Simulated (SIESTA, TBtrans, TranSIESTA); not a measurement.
# Green-function transport: Pd(111) with the stacking steps - - -, part 2 of 3

A study of how the conductance of Pd(111) with the stacking steps - - - changes with the level of theory. The current runs along the third cell vector; the first and last atoms are layers of the leads.

SIESTA 5.4.2, TranSIESTA 5.4.2 and TBtrans 5.4.2; PBE, numerical atomic orbitals (DZP), PseudoDojo norm-conserving files converted to PSML; other levels are named step by step (the session's first sound run).

So far. Step 2 (One principal layer of the lead): SIESTA lists orbital radii in bohr. The longest on the lead's atoms, 7.50 bohr, is 3.97 Å, so two such orbitals overlap up to 7.94 Å; the nearest atoms of layers two apart are 9.24 Å apart. The projectors of the pseudopotentials let the Hamiltonian reach a little farther than the overlap. Step 3 (Self-consistent junction, 0 V, case PBE, DZP): The open region is not held to a fixed charge; it ends 5.6e-4 electron over neutrality, which is small.

In doubt: a PseudoDojo file used here is known to give poor structures and forces, which bears on pressures, cells, forces and phonons.

## Step 4: Transmission at zero bias, case PBE, DZP

This step: PBE, numerical atomic orbitals (DZP), PseudoDojo norm-conserving files converted to PSML; open system by non-equilibrium Green functions (TBtrans 5.4.2).

With the Hamiltonian fixed, the transmission follows on an energy grid along the real axis; no further self-consistency is needed.

The input, TBT.fdf:

```
TS.Voltage 0 eV
%block TBT.k
  18 0 0 0.0
  0 18 0 0.0
  0 0 1 0.0
%endblock TBT.k
%block TBT.Contour.line
  from -1.02 eV to 1.02 eV
  delta 0.04 eV
  method mid-rule
%endblock TBT.Contour.line
TBT.T.Bulk true
TBT.DOS.Gf true
TBT.T.Eig 0
TBT.Elecs.Eta 0.0001 eV
%include DEV.fdf
```

Command:

```sh
$ OMP_NUM_THREADS=1 mpirun -n 8 tbtrans TBT.fdf > dzp.tbt0.out
```

Log:

```text
[set-up: chosen lines alone; mixer, timer, moment and ruler lines and repeats of a warning are left out throughout]
                           *  WELCOME TO TBtrans  *
reinit: Reading from file TBT.fdf
reinit: System Label: DEV
tbt: Number of transport k-points = 164
tbt: Electronic temperature (reference)             =  300.0000 K
tbt: No applied bias
tbt:           >> Electrodes <<
tbt: >> Left
tbt:   Chemical shift                               =    0.000000 eV
tbt:   Electronic temperature                       =  300.000000 K
tbt:   Electrode self-energy imaginary Eta          =  0.1000E-03 eV
tbt: >> Right
tbt:   Chemical shift                               =    0.000000 eV
tbt:   Electronic temperature                       =  300.000000 K
tbt:   Electrode self-energy imaginary Eta          =  0.1000E-03 eV
ts:              >> TBtrans contour <<
 Left principal cell is perfect!
 Right principal cell is perfect!
Region (9): [A]-device
  [ 4 -- 12 ]
  [ 1 -- 3 ]
  [ 4 -- 6 ]
  [ 13 -- 15 ]
  [ 10 -- 12 ]
Region (4): [TRI] device region
tbt: [memory] sum of electrode and sparse: 5.791 MB
tbt: Estimated file size of DEV.TBT.nc: 9.199 MB
[...]
Currents (ensure entire Fermi function window):
Left -> Right, V [V] / I [A]:  0.00000     V /  0.00000     A
Left -> Right, V [V] / P [W]:  0.00000     V /  0.00000     W
```

It took 59 s on 8 MPI ranks of Arm Neoverse N1, shared host; peak memory 0.34 GiB.

Numbers from this step:

| Property | Result |
| --- | --- |
| transmission at the Fermi level | 0.8623 |
| open channels of the lead | 1.390 |
| conductance | 0.8649 G₀ |
| conductance per area | 9.97e14 S/m² |
| thermopower | 31.43 μV/K |

One spin. Table of transmission by energy, zero at the Fermi level:

```tsv
energy (eV)	transmission
-1.000	1.33
-0.920	1.36
-0.880	1.36
-0.800	1.44
-0.720	1.57
-0.680	1.58
-0.640	1.49
-0.600	1.54
-0.520	1.48
-0.440	1.52
-0.360	1.53
-0.320	1.45
-0.240	1.50
-0.160	1.42
-0.120	1.25
-0.040	1.02
0.000	0.862
0.040	0.671
0.120	0.556
0.160	0.489
0.240	0.438
0.320	0.458
0.360	0.458
0.440	0.470
0.520	0.477
0.600	0.492
0.640	0.496
0.720	0.501
0.800	0.505
0.880	0.513
0.920	0.517
1.000	0.534
```

At the mean Fermi level; k in fractions of b1, b2. Transmission by k, the first 40 of 164 rows:

```tsv
k1	k2	weight	t
-0.4444	8.33e-17	0.006173	1.48
-0.3889	5.08e-17	0.006173	1.559
-0.3333	7.38e-17	0.006173	1.89
-0.2778	3.88e-17	0.006173	1.944
-0.2222	4.16e-17	0.006173	1.787
-0.1667	3.69e-17	0.006173	1.304
-0.1111	2.08e-17	0.006173	0.9906
-0.05556	1.04e-17	0.006173	0.9805
0	0	0.003086	0.9999
0.5	-8.04e-17	0.003086	1.66
-0.4444	0.05556	0.006173	0.65
-0.3889	0.05556	0.006173	0.7607
-0.3333	0.05556	0.006173	0.00881
-0.2778	0.05556	0.006173	1.126
-0.2222	0.05556	0.006173	0.7434
-0.1667	0.05556	0.006173	0.9939
-0.1111	0.05556	0.006173	0.9949
-0.05556	0.05556	0.006173	0.9992
0	0.05556	0.006173	0.9805
0.05556	0.05556	0.006173	0.9805
0.1111	0.05556	0.006173	0.9992
0.1667	0.05556	0.006173	0.995
0.2222	0.05556	0.006173	0.994
0.2778	0.05556	0.006173	0.7437
0.3333	0.05556	0.006173	1.126
0.3889	0.05556	0.006173	0.008619
0.4444	0.05556	0.006173	0.7609
0.5	0.05556	0.006173	0.652
-0.4444	0.1111	0.006173	0.9823
-0.3889	0.1111	0.006173	0.2804
-0.3333	0.1111	0.006173	0.6308
-0.2778	0.1111	0.006173	0.2197
-0.2222	0.1111	0.006173	0.7718
-0.1667	0.1111	0.006173	0.965
-0.1111	0.1111	0.006173	0.9998
-0.05556	0.1111	0.006173	0.9949
0	0.1111	0.006173	0.9906
0.05556	0.1111	0.006173	0.9992
0.1111	0.1111	0.006173	0.9906
0.1667	0.1111	0.006173	0.9949
```

Mulliken DOS an atom, one spin over height of the atomic layer and energy from the Fermi level.

Ten even steps from '0' (0.08 states/eV) to '9' (1.62 states/eV), each cell a mean:
```
000000000
000000000
000000000
000000000
000000000
000000000
000000000
000000000
110000111
445555444
565555655
989999889
999999999
877777778
666776666
565555655
345445434
555555545
555555555
445555545
444444444
544444455
```
Columns: height of the atomic layer (Å) from 7.96 to 26.2; rows upwards: energy from the Fermi level (eV) from -1 to 1.

One spin. Table of open channels of the lead by energy, zero at the Fermi level:

energy (eV), open channels of the lead and a bar from the least value:
```
   -1.000       1.87 ###########################
   -0.920       1.76 #########################
   -0.800       1.79 #########################
   -0.720       1.91 ############################
   -0.600       1.87 ###########################
   -0.520       1.74 ########################
   -0.440       1.89 ###########################
   -0.320       1.91 ############################
   -0.240       2.02 ##############################
   -0.160       2.03 ##############################
   -0.040       1.58 #####################
    0.000       1.39 ##################
    0.040       1.15 #############
    0.160       0.87 ########
    0.240       0.61 ###
    0.320       0.48 
    0.440       0.52 #
    0.520       0.52 #
    0.600       0.52 #
    0.720       0.52 #
    0.800       0.58 ##
    0.920       0.58 ##
    1.000       0.58 ##
```

One spin; device region. Table of density of states, device by energy, zero at the Fermi level; read off at these points:

```tsv
energy (eV)	density of states, device (states/eV)
-1.000	7.24
-0.960	7.20
-0.880	6.84
-0.840	7.65
-0.800	7.24
-0.720	8.21
-0.680	9.02
-0.640	9.21
-0.560	6.78
-0.520	6.59
-0.440	8.04
-0.400	9.58
-0.360	9.96
-0.280	9.75
-0.240	11.1
-0.200	13.0
-0.120	13.7
-0.080	16.7
-0.040	12.3
0.000	10.6
0.040	8.67
0.080	8.08
0.120	6.22
0.160	9.39
0.200	2.92
0.240	2.04
0.280	1.05
0.360	1.20
0.400	1.29
0.440	1.83
0.520	1.49
0.560	1.10
0.640	0.815
0.680	0.758
0.720	0.721
0.800	0.750
0.840	0.773
0.880	0.786
0.960	0.787
1.000	0.770
```

The conductance is 0.865 G0. By hand: With G0 = 2e²/h = 77.48 µS, G = 0.865 × 77.48 µS = 67.0 µS, a resistance of 14.9 kΩ a cell. Mott's formula S = −(π²k²T/3e) d ln T/dE has the factor 7.33 µV/K × eV at 300 K; T(−0.05 eV) = 1.079 and T(+0.05 eV) = 0.6555 give a slope of -4.98 per eV and S ≈ 36.5 µV/K, against 31.4 from the full integral. Per area that is a resistance of 0.00100 Ω µm², or 0.376 fΩ m² once the contact resistance of the lead's 1.383 channels (thermal mean) is taken off.

## Step 5: Self-consistent junction, 0 V, case basis DZ

This step: PBE, numerical atomic orbitals (DZ), PseudoDojo norm-conserving files converted to PSML; open system by non-equilibrium Green functions (TranSIESTA 5.4.2).

Changed here: basis DZ. A smaller basis is cheaper as a rule and a larger one more complete; the conductance shows what that is worth. The electrode was run again at this level first.

The input, DEV.fdf:

```
SystemLabel DEV
NumberOfAtoms 15
NumberOfSpecies 1
%block ChemicalSpeciesLabel
  1 46 Pd
%endblock ChemicalSpeciesLabel
LatticeConstant 1.0 Ang
%block LatticeVectors
  2.786001 0.000000 0.000000
  1.393000 2.412747 0.000000
  0.000000 0.000000 34.121401
%endblock LatticeVectors
AtomicCoordinatesFormat Ang
%block AtomicCoordinatesAndAtomicSpecies
  0.000000 0.000000 1.137380 1
  1.393000 0.804249 3.412140 1
  2.786001 1.608498 5.686900 1
  0.000000 0.000000 7.961660 1
  1.393000 0.804249 10.236420 1
  2.786001 1.608498 12.511180 1
  1.393000 0.804249 14.785940 1
  0.000000 0.000000 17.060700 1
  2.786001 1.608498 19.335461 1
  0.000000 0.000000 21.610221 1
  1.393000 0.804249 23.884981 1
  2.786001 1.608498 26.159741 1
  0.000000 0.000000 28.434501 1
  1.393000 0.804249 30.709261 1
  2.786001 1.608498 32.984021 1
%endblock AtomicCoordinatesAndAtomicSpecies
XC.Functional GGA
XC.Authors PBE
PAO.BasisSize DZ
PAO.EnergyShift 0.01 Ry
PAO.SplitNorm 0.15
Mesh.Cutoff 300 Ry
ElectronicTemperature 300 K
Spin non-polarized
MaxSCFIterations 200
SCF.MustConverge true
SCF.DM.Tolerance 0.002
SCF.H.Tolerance 0.03 eV
TS.SCF.DM.Tolerance 0.0001
TS.SCF.H.Tolerance 2.205e-04 Ry
SCF.Mixer.Method Pulay
SCF.Mixer.Weight 0.05
SCF.Mixer.History 10
WriteMullikenPop 1
%block kgrid.MonkhorstPack
  10 0 0 0.0
  0 10 0 0.0
  0 0 2 0.0
%endblock kgrid.MonkhorstPack
%block TS.Elecs
  Left
  Right
%endblock TS.Elecs
%block TS.Elec.Left
  HS ELEC.TSHS
  DM-init bulk
  chemical-potential Left
  semi-inf-direction -A3
  electrode-position 1
  bulk true
  Eta 0.0001 eV
  Out-of-core true
  tbt.Out-of-core false
%endblock TS.Elec.Left
%block TS.Elec.Right
  HS ELEC.TSHS
  DM-init bulk
  chemical-potential Right
  semi-inf-direction +A3
  electrode-position end -1
  bulk true
  Eta 0.0001 eV
  Out-of-core true
  tbt.Out-of-core false
%endblock TS.Elec.Right
%block TS.ChemPots
  Left
  Right
%endblock TS.ChemPots
%block TS.ChemPot.Left
  mu V/2
  contour.eq
    begin
      C-Left
      T-Left
    end
%endblock TS.ChemPot.Left
%block TS.Contour.C-Left
  part circle
  from -110.0 eV + V/2 to -10 kT + V/2
  points 40
  method g-legendre
%endblock TS.Contour.C-Left
%block TS.Contour.T-Left
  part tail
  from prev to inf
  points 10
  method g-fermi
%endblock TS.Contour.T-Left
%block TS.ChemPot.Right
  mu -V/2
  contour.eq
    begin
      C-Right
      T-Right
    end
%endblock TS.ChemPot.Right
%block TS.Contour.C-Right
  part circle
  from -110.0 eV - V/2 to -10 kT - V/2
  points 40
  method g-legendre
%endblock TS.Contour.C-Right
%block TS.Contour.T-Right
  part tail
  from prev to inf
  points 10
  method g-fermi
%endblock TS.Contour.T-Right
TS.Elecs.Neglect.Principal true
TS.Contours.Eq.Pole 2.5 eV
%block TS.Contours.nEq
  neq
%endblock TS.Contours.nEq
%block TS.Contour.nEq.neq
  part line
  from -|V|/2 - 5 kT to |V|/2 + 5 kT
  delta 0.02 eV
  method mid-rule
%endblock TS.Contour.nEq.neq
Diag.ParallelOverK true
SaveElectrostaticPotential true
DM.UseSaveDM true
SolutionMethod transiesta
TS.Voltage 0 eV
TS.SCF.dQ.Converge false
TS.Contours.nEq.Eta 0.005 eV
```

Command:

```sh
$ OMP_NUM_THREADS=1 mpirun -n 8 siesta DEV.fdf > dz.scf0.out
```

Log:

```text
[...]
initatomlists: Number of atoms, orbitals, and projectors:     15   240   270
siesta: k-grid: Number of k-points = 116
ts: Voltage                                         =    0.0000 Volts
Attempting to read DM, EDM from TSDE file... Failed...
Attempting to read DM from file... Failed...
InitMesh: MESH = 30 x 30 x 360 = 324000
[...]
iscf     Eharris(eV)        E_KS(eV)     FreeEng(eV)     dDmax    Ef(eV) dHmax(eV)
[...]
ts-scf:   11   -62906.969504   -62906.965977   -62906.965977  0.000309 -5.496122  0.022827
[...]
ts-scf:   13   -62906.969069   -62906.966995   -62906.966995  0.000261 -5.496122  0.004839
ts-q:   162.235    54.238    -0.236    54.238    -0.237  0.474E-03
ts-scf:   14   -62906.967147   -62906.967067   -62906.967067  0.000072 -5.496122  0.002166
[...]
SCF Convergence by DM+H criterion
max |DM_out - DM_in|         :     0.0000716327
max |H_out - H_in|      (eV) :     0.0021655820
     Q(TS) - Q(dev)          :     0.0004743017
SCF cycle converged after 14 iterations
Total charge                  [Q]  :    270.00047
Excess charge                [dQ]  :  4.74302E-04
siesta:         Total =  -55279.220688
siesta:         Fermi =      -5.496122
Job completed
```

Wall time 1.7 min (8 MPI ranks); peak memory 1.5 GiB.

The open region is not held to a fixed charge; it ends 4.7e-4 electron over neutrality, which is small.

## Step 6: T(E) at 0 V, case basis DZ

This step: PBE, numerical atomic orbitals (DZ), PseudoDojo norm-conserving files converted to PSML; open system by non-equilibrium Green functions (TBtrans 5.4.2).

TBT.fdf is that of step 4.

Command:

```sh
$ OMP_NUM_THREADS=1 mpirun -n 8 tbtrans TBT.fdf > dz.tbt0.out
```

Log:

```text
[set-up: chosen lines alone; mixer, timer, moment and ruler lines and repeats of a warning are left out throughout]
                           *  WELCOME TO TBtrans  *
reinit: Reading from file TBT.fdf
reinit: System Label: DEV
tbt: Number of transport k-points = 164
tbt: Electronic temperature (reference)             =  300.0000 K
tbt: No applied bias
tbt:           >> Electrodes <<
tbt: >> Left
tbt:   Chemical shift                               =    0.000000 eV
tbt:   Electronic temperature                       =  300.000000 K
[...]
tbt:   Electronic temperature                       =  300.000000 K
tbt:   Electrode self-energy imaginary Eta          =  0.1000E-03 eV
ts:              >> TBtrans contour <<
 Left principal cell is perfect!
 Right principal cell is perfect!
Region (9): [A]-device
  [ 4 -- 12 ]
  [ 1 -- 3 ]
  [ 4 -- 6 ]
  [ 13 -- 15 ]
  [ 10 -- 12 ]
Region (4): [TRI] device region
tbt: [memory] sum of electrode and sparse: 2.872 MB
tbt: Estimated file size of DEV.TBT.nc: 7.763 MB
[...]
Currents (ensure entire Fermi function window):
Left -> Right, V [V] / I [A]:  0.00000     V /  0.00000     A
Left -> Right, V [V] / P [W]:  0.00000     V /  0.00000     W
```

Wall time 36 s (8 MPI ranks); peak memory 0.31 GiB.

One spin. Table of transmission by energy, zero at the Fermi level:

```tsv
energy (eV)	transmission
-1.000	1.47
-0.920	1.51
-0.880	1.50
-0.800	1.56
-0.720	1.70
-0.640	1.63
-0.600	1.68
-0.520	1.58
-0.440	1.56
-0.360	1.56
-0.320	1.57
-0.240	1.51
-0.160	1.36
-0.120	1.22
-0.040	1.00
0.000	0.838
0.040	0.675
0.120	0.544
0.160	0.490
0.240	0.430
0.320	0.455
0.360	0.459
0.440	0.479
0.520	0.494
0.600	0.502
0.640	0.502
0.720	0.504
0.800	0.505
0.880	0.508
0.920	0.513
1.000	0.518
```

The conductance is 0.849 G0, 1.9 % under that of the case PBE, DZP. Per area that is a resistance of 0.00102 Ω µm², or 0.397 fΩ m² once the contact resistance of the lead's 1.388 channels (thermal mean) is taken off.

## Step 7: Self-consistent junction, 0 V, case basis TZP, energy shift 0.002 Ry

This step: PBE, numerical atomic orbitals (TZP), PseudoDojo norm-conserving files converted to PSML; open system by non-equilibrium Green functions (TranSIESTA 5.4.2).

Changed here: basis TZP, energy shift 0.002 Ry. A smaller basis is cheaper as a rule and a larger one more complete; the conductance shows what that is worth. The electrode was run again at this level first.

DEV.fdf: that of step 5 with these lines changed.

```diff
@@ -32,4 +32,4 @@
 XC.Authors PBE
-PAO.BasisSize DZ
-PAO.EnergyShift 0.01 Ry
+PAO.BasisSize TZP
+PAO.EnergyShift 0.002 Ry
 PAO.SplitNorm 0.15
```

Command:

```sh
$ OMP_NUM_THREADS=1 mpirun -n 8 siesta DEV.fdf > long.scf0.out
```

Log:

```text
[...]
initatomlists: Number of atoms, orbitals, and projectors:     15   375   270
siesta: k-grid: Number of k-points = 116
ts: Voltage                                         =    0.0000 Volts
Attempting to read DM, EDM from TSDE file... Failed...
Attempting to read DM from file... Failed...
InitMesh: MESH = 30 x 30 x 360 = 324000
[...]
iscf     Eharris(eV)        E_KS(eV)     FreeEng(eV)     dDmax    Ef(eV) dHmax(eV)
[...]
ts-scf:   96   -62915.854612   -62915.856716   -62915.856716  0.000325 -7.709913  0.005627
[...]
ts-scf:   98   -62915.856047   -62915.856570   -62915.856570  0.000141 -7.709913  0.001458
ts-q:   162.050    54.054    -0.051    54.054    -0.052  0.950E-03
ts-scf:   99   -62915.854452   -62915.855509   -62915.855509  0.000091 -7.709913  0.000898
[...]
SCF Convergence by DM+H criterion
max |DM_out - DM_in|         :     0.0000910146
max |H_out - H_in|      (eV) :     0.0008977185
     Q(TS) - Q(dev)          :     0.0009498832
SCF cycle converged after 99 iterations
Total charge                  [Q]  :    270.00095
Excess charge                [dQ]  :  9.49883E-04
siesta:         Total =  -55296.584258
siesta:         Fermi =      -7.709913
Job completed
```

Elapsed: 32 min, on 8 MPI ranks; peak memory 2.5 GiB.

The open region is not held to a fixed charge; it ends 9.5e-4 electron over neutrality, which is small.

## Step 8: T(E) at 0 V, case basis TZP, energy shift 0.002 Ry

This step: PBE, numerical atomic orbitals (TZP), PseudoDojo norm-conserving files converted to PSML; open system by non-equilibrium Green functions (TBtrans 5.4.2).

TBT.fdf is that of step 6.

Command:

```sh
$ OMP_NUM_THREADS=1 mpirun -n 8 tbtrans TBT.fdf > long.tbt0.out
```

Log:

```text
[set-up: chosen lines alone; mixer, timer, moment and ruler lines and repeats of a warning are left out throughout]
                           *  WELCOME TO TBtrans  *
reinit: Reading from file TBT.fdf
reinit: System Label: DEV
tbt: Number of transport k-points = 164
tbt: Electronic temperature (reference)             =  300.0000 K
tbt: No applied bias
tbt:           >> Electrodes <<
tbt: >> Left
tbt:   Chemical shift                               =    0.000000 eV
tbt:   Electronic temperature                       =  300.000000 K
[...]
Overlap          :  S(59,12234)|@R=2 = -0.135E-05
 Right principal cell is extending out with 240 elements:
    Atom 1 connects with atom 3
    Orbital 9 connects with orbital 59
    Hamiltonian value: |H(9,18884)|@R=-2 =  0.908E-03 eV
    Overlap          :  S(9,18884)|@R=-2 = -0.135E-05
Region (9): [A]-device
  [ 4 -- 12 ]
  [ 1 -- 3 ]
  [ 4 -- 7 ]
  [ 13 -- 15 ]
  [ 9 -- 12 ]
Region (3): [TRI] device region
tbt: [memory] sum of electrode and sparse: 17.524 MB
tbt: Estimated file size of DEV.TBT.nc: 12.072 MB
[...]
Currents (ensure entire Fermi function window):
Left -> Right, V [V] / I [A]:  0.00000     V /  0.00000     A
Left -> Right, V [V] / P [W]:  0.00000     V /  0.00000     W
```

It took 2 min on 8 MPI ranks; peak memory 0.45 GiB.

One spin. The transmission by energy, zero at the Fermi level:

```tsv
energy (eV)	transmission
-1.000	1.33
-0.920	1.34
-0.880	1.34
-0.800	1.39
-0.720	1.55
-0.680	1.60
-0.640	1.50
-0.600	1.55
-0.520	1.48
-0.440	1.50
-0.360	1.47
-0.320	1.44
-0.280	1.55
-0.240	1.47
-0.160	1.42
-0.120	1.20
-0.040	1.03
0.000	0.860
0.040	0.669
0.120	0.549
0.160	0.488
0.240	0.436
0.320	0.457
0.360	0.457
0.440	0.467
0.520	0.478
0.600	0.493
0.640	0.497
0.720	0.501
0.800	0.505
0.880	0.512
0.920	0.518
1.000	0.534
```

The conductance is 0.863 G0, within 0.5 % of that of the case PBE, DZP. Per area that is a resistance of 0.00101 Ω µm², or 0.377 fΩ m² once the contact resistance of the lead's 1.380 channels (thermal mean) is taken off.

## Step 9: The junction at zero bias, case two zetas on s and p semicore shells

This step: PBE, numerical atomic orbitals (DZP), PseudoDojo norm-conserving files converted to PSML; open system by non-equilibrium Green functions (TranSIESTA 5.4.2).

Changed here: two zetas on s and p semicore shells. A second zeta on the semicore shells lowers the energy and can shift d bands. The electrode was run again at this level first.

DEV.fdf: that of step 7 with these lines changed.

```diff
@@ -32,4 +32,4 @@
 XC.Authors PBE
-PAO.BasisSize TZP
-PAO.EnergyShift 0.002 Ry
+PAO.BasisSize DZP
+PAO.EnergyShift 0.01 Ry
 PAO.SplitNorm 0.15
@@ -48,2 +48,13 @@
 WriteMullikenPop 1
+%block PAO.Basis
+Pd 4
+  n=4 0 2
+    0.0 0.0
+  n=5 0 2 P 1
+    0.0 0.0
+  n=4 1 2
+    0.0 0.0
+  n=4 2 2
+    0.0 0.0
+%endblock PAO.Basis
 %block kgrid.MonkhorstPack
```

Command:

```sh
$ OMP_NUM_THREADS=1 mpirun -n 8 siesta DEV.fdf > semicore.scf0.out
```

Log:

```text
[...]
initatomlists: Number of atoms, orbitals, and projectors:     15   345   270
siesta: k-grid: Number of k-points = 116
ts: Voltage                                         =    0.0000 Volts
Attempting to read DM, EDM from TSDE file... Failed...
Attempting to read DM from file... Failed...
InitMesh: MESH = 30 x 30 x 360 = 324000
[...]
iscf     Eharris(eV)        E_KS(eV)     FreeEng(eV)     dDmax    Ef(eV) dHmax(eV)
[...]
ts-scf:   21   -62920.110233   -62920.111603   -62920.111603  0.000103 -5.769418  0.023780
[...]
ts-scf:   23   -62920.132162   -62920.129073   -62920.129073  0.000028 -5.769418  0.003164
ts-q:   161.726    53.725     0.275    53.725     0.275  0.101E-02
ts-scf:   24   -62920.126681   -62920.127879   -62920.127879  0.000029 -5.769418  0.002991
[...]
SCF Convergence by DM+H criterion
max |DM_out - DM_in|         :     0.0000287210
max |H_out - H_in|      (eV) :     0.0029909863
     Q(TS) - Q(dev)          :     0.0010055483
SCF cycle converged after 24 iterations
Total charge                  [Q]  :    270.00101
Excess charge                [dQ]  :  1.00555E-03
siesta:         Total =  -55291.224351
siesta:         Fermi =      -5.769418
Job completed
```

It took 5.5 min on 8 MPI ranks; peak memory 1.7 GiB.

The open region is not held to a fixed charge; it ends 0.0010 electron over neutrality, which is small.

(Continued in part 3 of 3.)

[Logs are printed without paths, hosts, clocks, repeated set-up lines and the standing remarks that a program may print on its own settings, such as how far it seeks lower states.]

[Hosts, paths, dates, database ids (printed as entryN), source tags and the programs' standing remarks are cut or masked in the printed files.]

[The hand estimate by Mott's formula is printed only where it lies within 25 % of the full integral.]
